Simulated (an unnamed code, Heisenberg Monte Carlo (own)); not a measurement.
**From J_ij to an ordering temperature, by hand: 1 ML Co on Nb(110), 1 substrate layers, relaxed**

Task: from a short table of exchange couplings for 1 ML Co on Nb(110), 1 substrate layers, relaxed, derive the molecular field and what follows from it.

Method: PBE; plane-wave spin-polarised DFT, collinear, PAW, exchange couplings from one run's states; PAW set soft_1, in the unnamed code.

In doubt: couplings from runs with rigid moments are approximate, which bears on exchange couplings and what follows from them.

## 1. Set-up

The cell holds 2 atoms: 1 Nb and 1 Co. Cell: a = 2.882 Å, b = 2.882 Å, c = 16.115 Å, α = 90.0°, β = 90.0°, γ = 109.5°. Relaxed from a cell built as: pseudomorphic film on a typed substrate lattice, hard-sphere layer spacings, unrelaxed, 14 A of vacuum. Vacuum lies along c.

## 2. Given

The input, input.yaml:

```yaml
crystal:
  lattice:
    - [1.66395, -2.353181, 0.0]
    - [1.66395, 2.353181, 0.0]
    - [0.0, 0.0, 16.114917]
  atoms:
    - { symbol: Nb, position: [0.0, 0.0, 0.44632309] }
    - { symbol: Co, position: [0.5, 0.5, 0.55367691], spin: 1.3 }
magnetization:
  spin_polarized: true
kpoints:
  mp_grid: { grid: [14, 14, 1] }
  band_path:
    path:
      - [0.0, 0.0, 0.0]
      - [0.5, -0.5, 0.0]
      - [0.6250000364, -0.3749999636, 0.0]
      - [0.3749999636, 0.3749999636, 0.0]
      - [0.0, 0.0, 0.0]
      - [0.5, 0.0, 0.0]
    npoints: 11
hamiltonian:
  xc: pbe
  pseudopotentials: { kind: paw, paw: { folder: soft_1 } }
scf:
  occupations: { method: fermi_dirac, width: 0.15 }
  lower_state_search: "off"
output:
  write_bands: true
  eigenstates:
    nscf_kmesh: { grid: [24, 24, 1] }
    top_band: c22
    exchange_couplings: { magnetic: [{ species: Co }] }
checkpoint:
  read: ground.run
```

On the command line:

```
$ dft run input.yaml --threads 4 --pin off --max-ram 8192MiB --backend cpu --events-out ev --progress --plain --runs-dir out
```

Numbers of over 12 decimals in the logs are rounded to 6 here.

What it wrote:

```text
[...]
k-point 0 ↑: bands = [... 11 lower, -1.1344, -0.7606, -0.5237, -0.4769, 0.1191, 0.8926, 2.9340, 3.6229, ... 2 higher]
  k-point 1 ↑: bands = [... 11 lower, -1.1873, -0.7740, -0.6049, -0.3657, 0.1943, 0.9290, 2.7595, 3.4444, ... 2 higher]
  k-point 2 ↑: bands = [... 11 lower, -1.2807, -0.8692, -0.6460, -0.1807, 0.3529, 1.0078, 2.4615, 3.3402, ... 2 higher]
  k-point 56 ↓: bands = [... 11 lower, -1.1125, 0.7191, 1.4278, 1.4847, 2.8635, 3.4535, 3.4550, 6.3542, ... 2 higher]
[key lines of the parts left out:]
SCF converged after 3 iterations
Magnetization: 1.5697 μB (15.7848 up, 14.2152 down)
Free energy (F): -9676.216647 eV
Fermi energy:    1.013703 eV
```

Elapsed: 5.7 min, on 4 threads of Arm Neoverse V1, shared host; peak memory 1.5 GiB; 23 min of CPU time.

This run about the ferromagnetic state, at constrained moments, gave the couplings below. The convention is E = −Σ J_ij e_i·e_j over ordered pairs of unit vectors, so every pair counts twice and J > 0 favours parallel moments. The Co atoms that carry the moments see the same couplings, so one of them stands for all; s is +1 for neighbours whose moment is parallel in this state and −1 for opposed ones.

```
distance (Å)  neighbours z   s  J (meV)
        2.88             4  +1     6.21
        3.33             2  +1     1.17
        4.71             2  +1     5.73
        5.52             4  +1     1.31
        5.76             4  +1    0.129
```

Shells beyond 5.76 Å are left out: from this cut on the running sum stays, over the next shells, within 2.5 % of the sum out to 6.7 Å, so closeness to the program's value is partly built in; the exercise shows the formula.

## 3. The molecular field

In mean field each spin sees h = 2 J₀ m along its own direction, with J₀ = Σ z s J (the 2 comes from counting each pair twice). For classical unit spins m = coth x − 1/x with x = h/k_BT, which is x/3 for small x, so order sets in at k_BT = 2 J₀/3.

| distance (Å) | z × s × J | term (meV) | running J₀ (meV) | 2 J₀/3k_B (K) |
| --- | --- | --- | --- | --- |
| 2.88 | 4 × (+1) × (6.21) | 24.8 | 24.8 | 192 |
| 3.33 | 2 × (+1) × (1.17) | 2.34 | 27.2 | 210 |
| 4.71 | 2 × (+1) × (5.73) | 11.5 | 38.6 | 299 |
| 5.52 | 4 × (+1) × (1.31) | 5.24 | 43.9 | 339 |
| 5.76 | 4 × (+1) × (0.129) | 0.516 | 44.4 | 343 |

With k_B = 0.08617 meV/K: T = 2 × 44.40 / (3 × 0.08617) = 343 K. The program, summing all shells, gives 349 K.

## 4. A magnon energy

A small precession e_i ∝ exp(iq·R_i) about the ferromagnet obeys ħω(q) = (2g/μ)[J(0) − J(q)], without damping, with g = 2, μ = 1.573 the moment in Bohr magnetons that a rotation carries, and J(q) = Σ J cos(q·R). At the point Y, q = (0.500, -0.500, 0.000) in fractions of the reciprocal vectors:

| distance (Å) | z | Σ cos(q·R) | (z − Σ cos) × J (meV) |
| --- | --- | --- | --- |
| 2.88 | 4 | -4.00 | 49.7 |
| 3.33 | 2 | 2.00 | 0 |
| 4.71 | 2 | 2.00 | 0 |
| 5.52 | 4 | -4.00 | 10.5 |
| 5.76 | 4 | 4.00 | 0 |

The sum is 60.2 meV, so ħω = 4 × 60.16 / 1.573 = 153 meV. The program's branch has 151 meV there.

## 5. Energies of other orders

The energy of a collinear order is −Σ z s J a spin, with the signs s of that order. Summed by program over every pair out to 6.7 Å, against the free energies of self-consistent runs at a smearing of 0.15 eV (meV a magnetic atom, above «ferro +»; q in fractions of the reciprocal vectors of the smallest cell):

| typed order | from the couplings | self-consistent | largest moment (μB) |
| --- | --- | --- | --- |
| antiferro q=(1/2,1/2,0) +− | 60.2 | 54.8 | 1.08 |
| antiferro q=(0,1/2,0) +− | 57.7 | 55.8 | 1.12 |

## 6. What came out

```yaml
j0_from_the_table: 44.4 meV
mean_field_temperature_by_hand: 343 K
mean_field_temperature_of_the_program: 349 K
magnon_at_y_by_hand_and_by_the_program: 153 and 151 meV
```

In words: The table gives J₀ = 44.4 meV and a mean-field temperature of 343 K, 1.6 % from the program's value. Summed by distance, the neighbours at 2.88 Å support the order most, with 24.8 meV. The couplings miss the energies of the other orders by up to 10 %; leaving out the last 1 Å of pairs moves the sums by under 0.01 meV.

Caveats: Isotropic couplings in fewer than three dimensions give no order above 0 K, so the mean-field number is a scale of the couplings and no transition. Couplings at another state differ pair by pair by 30 % of their summed size (both at constrained moments), so a Heisenberg model is only rough here. In sibling runs with other settings (the kind of rotation; 1 of 1 at rigid moments) this order has 283 K in mean field. This exercise is set only for crystals whose listed pairs give the program's mean-field value within 4 %, so that agreement is no test of the method. Temperatures are for classical spins of fixed length. The program's own search for lower states was off in the run that this rests on.

[Logs and program files are shortened in this print: banners, set-up blocks, solver, clock and traceback lines can be left out without a mark of their own.]

[Logs are printed without paths, hosts, clocks, repeated set-up lines and the standing remarks that a program may print on its own settings, such as how far it seeks lower states.]

[Hosts, paths, dates, database ids (printed as entryN), source tags and the programs' standing remarks are cut or masked in the printed files.]

[Where a cell is said to come from a database of computed structures, the database is the Materials Project.]
